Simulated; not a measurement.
# Simulated STM of Pt(111)-(2x2)-Sn, hcp site, part 2 of 3

Wanted: filled- and empty-state images of Pt(111)-(2x2)-Sn, hcp site.

Plane-wave DFT, PBE-D3(BJ), built-in PAW (the session's first sound run).

So far, work function, upper face (eV): step 2 (relaxing the slab) 4.26.

## Step 3: Images and spectra

This step: plane-wave DFT, PBE-D3(BJ), built-in PAW; Tersoff-Hamann images.

In the Tersoff-Hamann model the current follows the density of the states between the Fermi level and the bias, at the tip's place. That density is a faint tail, so the mesh is dense, empty bands are added and converged tightly, and narrow windows give the spectrum.

Contents of input.yaml:

```yaml
crystal:
  lattice:
    - [5.5437171645, 0.0, 0.0]
    - [2.7718585823, 4.8009998959, 0.0]
    - [0.0, 0.0, 26.0926661593]
  atoms:
    - { symbol: Pt, position: [0.0, 0.0, 0.325762034] }
    - { symbol: Pt, position: [0.0, 0.5, 0.325762034] }
    - { symbol: Pt, position: [0.5, 0.0, 0.325762034] }
    - { symbol: Pt, position: [0.5, 0.5, 0.325762034] }
    - { symbol: Pt, position: [0.1666666667, 0.1666666667, 0.4124995502] }
    - { symbol: Pt, position: [0.1666666667, 0.6666666667, 0.4124995502] }
    - { symbol: Pt, position: [0.6666666667, 0.1666666667, 0.4124995502] }
    - { symbol: Pt, position: [0.6666666667, 0.6666666667, 0.4124995502] }
    - { symbol: Pt, position: [0.3333333333, 0.3333333333, 0.5001069873] }
    - { symbol: Pt, position: [0.3335301431, 0.8332349285, 0.4997162332] }
    - { symbol: Pt, position: [0.8332349285, 0.3335301431, 0.4997162332] }
    - { symbol: Pt, position: [0.8332349285, 0.8332349285, 0.4997162332] }
    - { symbol: Pt, position: [0.0, 0.0, 0.5877267459] }
    - { symbol: Pt, position: [-0.0065429996, 0.5032714998, 0.5899451652] }
    - { symbol: Pt, position: [0.5032714998, -0.0065429996, 0.5899451652] }
    - { symbol: Pt, position: [0.5032714998, 0.5032714998, 0.5899451652] }
    - { symbol: Sn, position: [0.3333333333, 0.3333333333, 0.6704935543] }
kpoints:
  mp_grid: { grid: [12, 12, 1] }
hamiltonian:
  xc: pbe
  dispersion: d3bj
scf:
  occupations: { method: fermi_dirac, width: 0.05 }
  convergence: { dr2_threshold: 1.0e-09 }
  n_extra_bands: 33
efield:
  axis: 3
  dipole_correction: true
  ramp_position: 0.97
  ramp_width: 0.06
output:
  band_densities:
    - { e_range: [-0.2, 0] }
    - { e_range: [-0.7, 0] }
    - { e_range: [-1.5, 0] }
    - { e_range: [0, 0.2] }
    - { e_range: [0, 0.7] }
    - { e_range: [0, 1.5] }
    - { e_range: [-2.0, -1.8] }
    - { e_range: [-1.8, -1.6] }
    - { e_range: [-1.6, -1.4] }
    - { e_range: [-1.4, -1.2] }
    - { e_range: [-1.2, -1.0] }
    - { e_range: [-1.0, -0.8] }
    - { e_range: [-0.8, -0.6] }
    - { e_range: [-0.6, -0.4] }
    - { e_range: [-0.4, -0.2] }
    - { e_range: [0.2, 0.4] }
    - { e_range: [0.4, 0.6] }
    - { e_range: [0.6, 0.8] }
    - { e_range: [0.8, 1.0] }
    - { e_range: [1.0, 1.2] }
    - { e_range: [1.2, 1.4] }
    - { e_range: [1.4, 1.6] }
    - { e_range: [1.6, 1.8] }
    - { e_range: [1.8, 2.0] }
  band_residual_tolerance: 0.0001
  dos: { projected: true, e_range: [-5, 4] }
  write_potential: true
  write_density: true
  volumetric_format: npy
```

Started as:

```
dft run input.yaml --threads 8 --pin off --max-ram 12288MiB --backend cpu --events-out ev --progress --plain --runs-dir out
```

Numbers of over 12 decimals in the logs are rounded to 6 here.

What it wrote:

```text
[...]
Crystal: 17 atoms, lattice volume = 694.466 Å³
Basis set: ecut = 420 eV, 13611 PW (Γ)
Bands: 184, of which v1, the nominal top of the filled ones, is band 151 counted from 1 (150 counted from 0)
Symmetry: 6 space group operations
[...]
k-points: 19 of 144 (time reversal used)
[...]
SCF iter   1: F=—  HF=-206399.260522 eV  |F-HF|=—  |Δ(HF+E_count)|=         —  Δρ=5.98e-3  dr2=1.74e0  ethr=1.77e-3  p=0.205 e·Å  D=5.34e-2 V/Å  ΔV_dip=-1.39 eV  dr2_dipole=1.19e-1  V_vac-E_F(+/−)=3.90/5.29 eV  ⟨swp⟩=7.9  Hψ=14435  notcnv=0  defer=293
[...]
SCF iter  15: F=-206399.221947 eV  HF=-206399.221947 eV  |F-HF|=8.73e-11  |Δ(HF+E_count)|=  2.91e-11  Δρ=1.39e-7  dr2=4.56e-10  ethr=1.00e-12  p=0.204 e·Å  D=5.32e-2 V/Å  ΔV_dip=-1.39 eV  dr2_dipole=9.97e-12  V_vac-E_F(+/−)=4.29/5.68 eV  ⟨swp⟩=17.6  Hψ=12422  notcnv=0
SCF 1 converged in 15 iterations: F = -206399.221947 eV  dr2 = 4.56e-10
[...]
SCF converged after 15 iterations
Free energy (F): -206399.221947 eV
[...]
Internal energy: -206398.976909 eV  (E = F + TS)
E sigma→0 (E₀):  -206399.099428 eV
Entropy (-TS):   -0.245038 eV (-14.414 meV/atom)
Fermi energy:    5.451258 eV
Dipole field:    D = 0.053249 V/Å  (p = 0.204362 e·Å, saw-weighted, corrected)
Work function:   Φ+ = 4.2872 eV   Φ− = 5.6766 eV
[...]
--- Band table (eV; the first three rows and the last of 19) ---
  k-point 0: bands = [... 147 lower, 5.7741, 5.7927, 5.8733, 5.9245, 5.9245, 6.0445, 6.0494, 6.0494, ... 29 higher]
  k-point 1: bands = [... 147 lower, 5.7005, 5.7328, 5.7474, 5.8395, 5.8425, 5.8603, 5.8892, 5.9713, ... 29 higher]
  k-point 2: bands = [... 147 lower, 5.5031, 5.5164, 5.5410, 5.6346, 5.7165, 5.7400, 5.7743, 5.7880, ... 29 higher]
  k-point 18: bands = [... 147 lower, 5.0226, 5.0268, 5.0447, 5.0570, 5.1362, 5.1732, 5.1769, 5.1888, ... 29 higher]
--- Band densities, each state counted as filled ---
  window                                       electrons  max residual (eV)  cut levels
  e_range: [-0.2, 0]                            6.319444             3.8e-6           0
  e_range: [-0.7, 0]                           18.902778             3.8e-6           0
  e_range: [-1.5, 0]                           39.041667             3.8e-6           0
  e_range: [0, 0.2]                             4.666667             5.9e-6           0
  e_range: [0, 0.7]                            10.652778             4.9e-5           0
  e_range: [0, 1.5]                            15.416667             4.9e-5           0
  e_range: [-2, -1.8]                           4.472222             1.2e-6           0
  e_range: [-1.8, -1.6]                         4.291667             1.3e-6           0
  e_range: [-1.6, -1.4]                         5.041667             1.3e-6           0
  e_range: [-1.4, -1.2]                         5.930556             1.4e-6           0
  e_range: [-1.2, -1]                           5.305556             1.2e-6           0
  e_range: [-1, -0.8]                           4.361111             1.2e-6           0
  e_range: [-0.8, -0.6]                         4.222222             1.1e-6           0
  e_range: [-0.6, -0.4]                         5.236111             1.2e-6           0
  e_range: [-0.4, -0.2]                         5.055556             1.6e-6           0
  e_range: [0.2, 0.4]                           3.666667             8.5e-6           0
  e_range: [0.4, 0.6]                           1.444444             4.9e-5           0
  e_range: [0.6, 0.8]                           1.375000             2.6e-5           0
  e_range: [0.8, 1]                             0.694444             1.2e-5           0
  e_range: [1, 1.2]                             1.166667             1.4e-5           0
  e_range: [1.2, 1.4]                           2.125000             1.6e-5           0
  e_range: [1.4, 1.6]                           0.777778             1.1e-5           0
  e_range: [1.6, 1.8]                           1.236111             3.3e-5           0
  e_range: [1.8, 2]                             0.902778             3.2e-5           0
```

Run time: 63 s. Hardware: 8 threads of Arm Neoverse V2, shared host; peak memory 5.7 GiB; 8.1 min of CPU time.

Numbers from this step:

```
energy at zero smearing        : -206399.0994 eV
work function, upper face      : 4.287 eV
work function, lower face      : 5.677 eV
dipole along the normal        : 0.2044 e·Å
decay constant at -0.2 V       : 1.093 Å⁻¹
decay constant at -0.7 V       : 1.144 Å⁻¹
decay constant at -1.5 V       : 1.197 Å⁻¹
decay constant at +0.2 V       : 1.192 Å⁻¹
decay constant at +0.7 V       : 1.073 Å⁻¹
decay constant at +1.5 V       : 1.001 Å⁻¹
step between the vacuum levels : -1.389 eV
```

Tip height over the top atom over a1 and a2. Constant current at the density 4.833e-05 e/Å^3, sample bias +0.2 V.

Ten even steps from '_' (1.68 Å) to '@' (3.02 Å):
```
________..::--====++++++++====--::..____
________....::::----======----::::....__
................::::::::::::::::........
::::--::::::::......................::::
--========----::::....________....::::--
==++++++++++====--::..__________..::--==
++************++==--::..________..::--==
****##########****++==::..______..::==++
**####%%%%%%%%####**++==::..____..::==++
**##%%%%@@@@@@%%%%##**++==::......::==++
**##%%%%@@@@@@@@%%%%##**++--::....::--++
**##%%%%@@@@@@@@@@%%%%##**==--::..::--==
++**##%%@@@@@@@@@@@@%%##**++==::....::==
==**##%%@@@@@@@@@@@@@@%%##**==--::..::--
--++**##%%@@@@@@@@@@@@%%##**++--::....::
::==++**##%%@@@@@@@@@@%%##**++==::......
..::==++**##%%%%%%%%%%%%##**++==::..____
__..--==++**####%%%%%%####**++==--..____
____..::==++****########****++==::..____
______..::--==++**********++==--::..____
```
Columns: a1 from 0 to 0.95; rows upwards: a2 from 0 to 0.95.

Tip height over the top atom over a1 and a2. Constant current at the density 3.272e-04 e/Å^3, sample bias +0.7 V.

Values in Å, 12 rows by 16 columns, each cell a mean:
```
1.65 1.66 1.70 1.78 1.92 2.05 2.17 2.25 2.30 2.29 2.25 2.16 2.02 1.89 1.77 1.69
1.86 1.87 1.87 1.85 1.84 1.85 1.88 1.92 1.96 1.97 1.96 1.92 1.86 1.83 1.81 1.83
2.12 2.17 2.18 2.15 2.07 1.98 1.87 1.78 1.71 1.68 1.67 1.68 1.73 1.80 1.91 2.02
2.37 2.46 2.50 2.50 2.45 2.35 2.21 2.03 1.81 1.64 1.54 1.53 1.65 1.83 2.03 2.21
2.51 2.62 2.70 2.73 2.71 2.64 2.53 2.37 2.13 1.90 1.68 1.57 1.64 1.85 2.09 2.31
2.57 2.72 2.82 2.87 2.89 2.85 2.77 2.65 2.45 2.22 1.96 1.74 1.68 1.84 2.09 2.34
2.55 2.73 2.86 2.94 2.99 2.99 2.94 2.86 2.70 2.51 2.28 2.02 1.80 1.82 2.02 2.28
2.45 2.65 2.81 2.93 3.01 3.03 3.01 2.96 2.84 2.68 2.48 2.24 1.95 1.83 1.92 2.15
2.27 2.51 2.70 2.84 2.96 3.00 3.01 2.99 2.90 2.78 2.61 2.39 2.10 1.88 1.83 1.98
1.99 2.24 2.47 2.65 2.81 2.89 2.93 2.93 2.88 2.79 2.65 2.47 2.20 1.95 1.78 1.78
1.75 1.95 2.18 2.39 2.59 2.70 2.77 2.80 2.78 2.71 2.61 2.45 2.22 1.98 1.77 1.67
1.61 1.70 1.87 2.07 2.28 2.43 2.53 2.59 2.60 2.57 2.49 2.36 2.16 1.96 1.77 1.63
```
Columns: a1 from 0 to 0.95; rows upwards: a2 from 0 to 0.95.

Tip height over the top atom over a1 and a2. Constant current at the density 1.404e-05 e/Å^3, sample bias +0.7 V.

Ten even steps from '0' (3.63 Å) to '9' (4.34 Å):
```
00011233444444332110
00011122233333222111
11111111122222211111
22222221111111111122
33443332110000001123
44555443221000001223
55666655432100001234
56677766543210001234
56788887654321001234
67788988776432101234
57889999887543211234
56789999987654211124
56789999998765321123
45688999998865432123
34678999999876432112
23567889998876532111
12456788888876542111
01245667787766542100
00123456677665432100
00012345556555432100
```
Columns: a1 from 0 to 0.95; rows upwards: a2 from 0 to 0.95.

Tip height over the top atom over a1 and a2. Constant current at the density 9.491e-04 e/Å^3, sample bias +1.5 V.

Ten even steps from '0' (1.55 Å) to '9' (3.00 Å):
```
00012344555555443210
11111223444444432211
22222222233333322222
33333322221222122223
45555443221000012234
56666654431000001344
66777766543200002345
67788877654320002345
67888888765432002345
77889998877543111345
67899999987654322345
67899999998765422245
67889999998876432234
56789999999876542224
46788999999887643223
35678899999887653212
23567888998887653211
12356778888877653210
01235667777776653210
00123456667666543210
```
Columns: a1 from 0 to 0.95; rows upwards: a2 from 0 to 0.95.

Density over a1 and a2. Constant height 4 Å over the top atom, sample bias -1.5 V.

Values in units of 1e-5 e/Å³, 12 rows by 16 columns, each cell a mean:
```
0.9 0.9 0.9 1.0 1.1 1.3 1.5 1.6 1.7 1.7 1.6 1.5 1.3 1.1 1.0 0.9
1.1 1.1 1.1 1.1 1.1 1.1 1.1 1.1 1.2 1.2 1.2 1.1 1.1 1.0 1.0 1.0
1.4 1.5 1.5 1.4 1.3 1.2 1.1 1.0 0.9 0.9 0.9 0.9 0.9 1.0 1.1 1.2
1.9 2.1 2.2 2.2 2.1 1.8 1.5 1.3 1.0 0.9 0.8 0.8 0.9 1.0 1.3 1.5
2.3 2.7 3.0 3.2 3.1 2.8 2.4 1.9 1.4 1.1 0.9 0.8 0.9 1.0 1.3 1.7
2.5 3.1 3.7 4.1 4.2 4.0 3.5 2.8 2.1 1.6 1.2 0.9 0.9 1.0 1.3 1.8
2.4 3.2 4.0 4.7 5.1 5.1 4.7 4.0 3.1 2.3 1.7 1.3 1.0 1.0 1.3 1.7
2.1 2.8 3.7 4.6 5.3 5.5 5.4 4.8 3.9 3.0 2.2 1.6 1.2 1.1 1.1 1.4
1.7 2.3 3.1 3.9 4.8 5.3 5.4 5.1 4.3 3.5 2.6 1.9 1.4 1.1 1.0 1.2
1.2 1.6 2.2 2.8 3.7 4.2 4.6 4.6 4.2 3.5 2.8 2.1 1.5 1.2 1.0 1.0
0.9 1.2 1.5 2.0 2.6 3.1 3.5 3.6 3.5 3.1 2.6 2.1 1.5 1.2 1.0 0.9
0.8 0.9 1.1 1.3 1.7 2.0 2.4 2.6 2.6 2.5 2.2 1.8 1.4 1.2 1.0 0.8
```
Columns: a1 from 0 to 0.95; rows upwards: a2 from 0 to 0.95.

Table of local density of states 4 A over the top atom by energy, zero at the Fermi level; values in e/(Å³ eV):

```
energy (eV)  mean over the cell  over Sn (atom 17)  over Pt (atom 13)
      -1.90              7.0e-6             2.4e-5             1.1e-6
      -1.70              7.1e-6             2.0e-5             2.7e-6
      -1.50              7.3e-6             2.0e-5             2.9e-6
      -1.30              1.6e-5             4.5e-5             5.7e-6
      -1.10              1.6e-5             4.5e-5             5.8e-6
      -0.90              1.1e-5             3.0e-5             3.6e-6
      -0.70              1.6e-5             4.5e-5             5.5e-6
      -0.50              9.8e-6             2.5e-5             3.9e-6
      -0.30              1.4e-5             4.0e-5             6.2e-6
      -0.10              1.5e-5             3.9e-5             6.9e-6
       0.10              7.4e-6             2.0e-5             2.8e-6
       0.30              3.2e-5             7.4e-5             1.6e-5
       0.50              1.5e-5             3.1e-5             1.0e-5
       0.70              1.9e-5             4.0e-5             9.6e-6
       0.90              3.4e-5             6.8e-5             2.2e-5
       1.10              6.2e-5             1.3e-4             3.7e-5
       1.30              7.2e-5             1.3e-4             4.2e-5
       1.50              2.9e-5             4.3e-5             2.8e-5
       1.70              3.4e-5             3.2e-5             2.5e-5
       1.90              6.2e-5             1.2e-4             3.6e-5
```

States from 0 to 0.7 eV. The planar mean of the window's density by height over the top atom:

```
height over the top atom (Å)  planar mean of the window's density (e/Å³)
                        1.50                                     0.00218
                        1.75                                     0.00141
                        2.00                                      8.8e-4
                        2.25                                      5.4e-4
                        2.50                                      3.3e-4
                        2.75                                      2.0e-4
                        3.00                                      1.2e-4
                        3.25                                      6.9e-5
                        3.50                                      4.1e-5
                        3.75                                      2.4e-5
                        4.00                                      1.4e-5
                        4.25                                      8.2e-6
                        4.50                                      4.8e-6
                        4.75                                      2.8e-6
                        5.00                                      1.6e-6
                        5.25                                      9.4e-7
                        5.50                                      5.4e-7
                        5.75                                      3.2e-7
                        6.00                                      1.8e-7
                        6.25                                      1.1e-7
                        6.50                                      6.3e-8
                        6.75                                      3.7e-8
                        7.00                                      2.1e-8
```

Projected DOS per atom over height of the atomic layer and energy from the Fermi level. Layers: Pt4 Pt4 Pt4 Pt4 Sn from below.

Values in states/eV, 22 rows by 5 columns, each cell a mean:
```
0.12 0.17 0.16 0.19 0.44
0.18 0.21 0.22 0.23 0.55
0.16 0.17 0.16 0.16 0.64
0.23 0.24 0.20 0.26 0.92
0.23 0.27 0.22 0.20 1.24
0.24 0.20 0.22 0.23 1.29
0.29 0.27 0.29 0.36 1.28
0.27 0.20 0.22 0.28 0.65
0.64 0.46 0.50 0.50 0.62
1.67 1.98 1.75 1.08 0.43
1.81 1.85 1.64 1.12 0.46
1.50 1.09 1.19 1.33 0.58
1.92 1.21 1.28 1.92 0.68
1.82 1.16 1.39 1.65 0.75
1.61 0.96 1.31 1.64 0.70
1.49 1.06 1.14 1.66 0.54
2.02 1.03 1.08 1.53 0.53
2.50 2.07 2.00 2.55 0.65
1.76 1.78 1.72 2.00 0.31
1.17 1.50 1.57 1.57 0.27
0.95 1.39 1.40 1.16 0.12
1.21 1.19 1.27 1.31 0.15
```
Columns: height of the atomic layer (Å) from 8.5 to 17.5; rows upwards: energy from the Fermi level (eV) from -4.97 to 3.92.

Band density in the ca plane at fractional y = 0.333, with atoms of Pt and Sn within 0.2 Å of it.

Ten steps, logarithmic in the rise over the least value, from '0' (0.00 Å⁻³) to '9' (0.17 Å⁻³), each cell a mean:
```
44312345424788863234432100000000000000000000
22100122136999984112211000000000000000000000
11100111137999984111111000000000000000000000
33211234325899874123321100000000000000000000
55423566522577642245532100000000000000000000
76524787631244321356643110000000000000000000
76524776531234321356643211111100000000000000
55412556523577642245432111222110000000000000
33211233225899973123221111133210000000000000
11100111136999984111111022123210000000000000
22100122226999984112111011123210000000000000
44312445424788863234322111232210000000000000
66423676532455531356542211222100000000000000
76524787631233211356643211111000000000000000
66523676531455531356642110000000000000000000
```
Columns run along c (16.0 Å, from fractional 0.32 to 0.94 of the cell), rows up along a (5.5 Å). Atoms in or near the plane, at fractional coordinates: Pt at (0.50, 0.33), Pt at (0.50, 0.83), Sn at (0.67, 0.33).

Band density in the ca plane at fractional y = 0.333, with atoms of Pt and Sn within 0.2 Å of it.

Ten steps, logarithmic in the rise over the least value, from '0' (0.00 Å⁻³) to '9' (0.44 Å⁻³), each cell a mean:
```
54312455424788863244432210000000000000000000
22211222126999974222221110000000000000000000
22101121136999984112111100000000000000000000
33212344325899974233322110000000000000000000
65423566533677652345543211000000000000000000
77524787641244321466653221111000000000000000
77534777641344321466653322222100000000000000
65423566533677752345543222333210000000000000
43211333225899973123322112233210000000000000
22101121126999984111111133234321000000000000
22211222226999974122222122233311000000000000
54322455424788863234432212333210000000000000
76424677632456531356643322332110000000000000
77534787641233321467653322221100000000000000
76524677632455532356653211110000000000000000
```
Columns run along c (16.0 Å, from fractional 0.32 to 0.94 of the cell), rows up along a (5.5 Å). Atoms in or near the plane, at fractional coordinates: Pt at (0.50, 0.33), Pt at (0.50, 0.83), Sn at (0.67, 0.33).

Band density in the ca plane at fractional y = 0.333, with atoms of Pt and Sn within 0.2 Å of it.

Values in Å⁻³, 8 rows by 16 columns, each cell a mean:
```
0.06 0.02 0.05 0.05 0.52 0.32 0.03 0.05 0.02 0.00 0.00 0.00 0.00 0.00 0.00 0.00
0.03 0.01 0.03 0.06 0.65 0.40 0.02 0.03 0.01 0.00 0.00 0.00 0.00 0.00 0.00 0.00
0.15 0.05 0.18 0.06 0.19 0.11 0.08 0.12 0.03 0.01 0.00 0.00 0.00 0.00 0.00 0.00
0.21 0.06 0.24 0.07 0.07 0.05 0.12 0.17 0.04 0.03 0.02 0.00 0.00 0.00 0.00 0.00
0.06 0.02 0.05 0.05 0.53 0.33 0.03 0.04 0.02 0.04 0.05 0.01 0.00 0.00 0.00 0.00
0.03 0.01 0.03 0.05 0.66 0.41 0.02 0.02 0.02 0.03 0.06 0.01 0.00 0.00 0.00 0.00
0.15 0.05 0.18 0.06 0.20 0.12 0.08 0.11 0.04 0.04 0.03 0.00 0.00 0.00 0.00 0.00
0.21 0.06 0.25 0.07 0.07 0.04 0.12 0.17 0.04 0.02 0.01 0.00 0.00 0.00 0.00 0.00
```
Columns run along c (16.0 Å, from fractional 0.32 to 0.94 of the cell), rows up along a (5.5 Å). Atoms in or near the plane, at fractional coordinates: Pt at (0.50, 0.33), Pt at (0.50, 0.83), Sn at (0.67, 0.33).

By hand: a state at energy E under a flat barrier decays with κ = 0.512 √(barrier in eV) Å⁻¹. For the window at +0.2 V the mean barrier is 4.29 − (+0.10) = 4.19 eV, so κ = 1.05 Å⁻¹ for states at the zone centre; the fit gives 1.19 Å⁻¹. It is larger, as for states with momentum along the surface, which decay faster.

Over the biases and setpoints the corrugation runs from 0.63 to 1.5 Å.

(Continued in part 3 of 3.)

[Logs are printed without paths, hosts, clocks, repeated set-up lines and the standing remarks that a program may print on its own settings, such as how far it seeks lower states.]

[Hosts, paths, dates, database ids (printed as entryN), source tags and the programs' standing remarks are cut or masked in the printed files.]
